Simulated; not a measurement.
Records of electronic-structure calculations.

```xyz
3
Lattice="4.005 0.000 0.000 -2.003 3.469 0.000 0.000 0.000 2.389" Properties=species:S:1:pos:R:3 pbc="T T T" subject="VCuNi in the AlB2 type: electron–phonon coupling and resistivity" method="DFT LDA, scalar-relativistic, plane waves, PAW; PAW set soft_1" program="unnamed code" settings_of_one_run="cutoff 420 eV, 6×6×9 k-mesh, Methfessel-Paxton occupations, smearing width 0.2 eV, 18×18×20 scattering mesh, 3×3×3 q-mesh, PAW set soft 1" cost="8 runs, 29 min in all on 4 threads of Arm Neoverse V2, shared host (the runs of this entry)" notes="The structure was built from a prototype and need not be the compound’s stable phase. This run has no spin polarisation, although Ni and V can carry a moment. The program’s warnings: eigensolver not converged and phonon interpolation lacks quadrupole term. The resistivity is not converged: the component that moves most changes by 12 % between the two finest meshes at 300 K. The structure is a hand-built model. The imaginary mode of the coarsest meshes is gone at the same wavevector on the finer ones. At 800 K the mean free path from ρℓ/ρ falls to about 0.64 nm in the direction where it is shortest, a few atomic spacings, where real metals begin to saturate below the Boltzmann values. In the run quoted no mode is imaginary at the wavevectors of the 3×3×3 mesh; another run of the session found or stopped at an imaginary mode. Only scattering by harmonic phonons counts; impurities, grain boundaries and thermal expansion are left out. The structure was built by hand as an ordered model, and its stability against other phases was not tested." run="LDA, q 3×3×3, k 6×6×9, scattering 18×18×20 (scattering mesh 18×18×20)" coupling_constant_lambda="0.705" log_mean_phonon_energy_omega_log="18.0 meV" states_at_the_fermi_level="1.51 states/eV/spin/cell" resistivity_at_300_k="36.6, 36.6, 22.4 μΩ cm (xx, yy, zz)" drude_plasma_energy="4.65, 4.65, 6.86 eV (xx, yy, zz)" resistivity_times_mean_free_path="8.65, 8.65, 4.23 × 10⁻¹⁶ Ω m² (xx, yy, zz)" hall_coefficient_at_300_k="11, 11, 45 (field along x, y, z) × 10⁻¹¹ m³/C" change_between_its_two_finest_scattering_meshes="λ 11 %, resistivity at 300 K 12 %" time_of_that_run="13 min"
V     0.000    0.000    0.000
Cu    0.000    2.312    1.195
Ni    2.003    1.156    1.195
```

[Logs are printed without paths, hosts, clocks, repeated set-up lines and the standing remarks that a program may print on its own settings, such as how far it seeks lower states.]

[Hosts, paths, dates, database ids (printed as entryN), source tags and the programs' standing remarks are cut or masked in the printed files.]
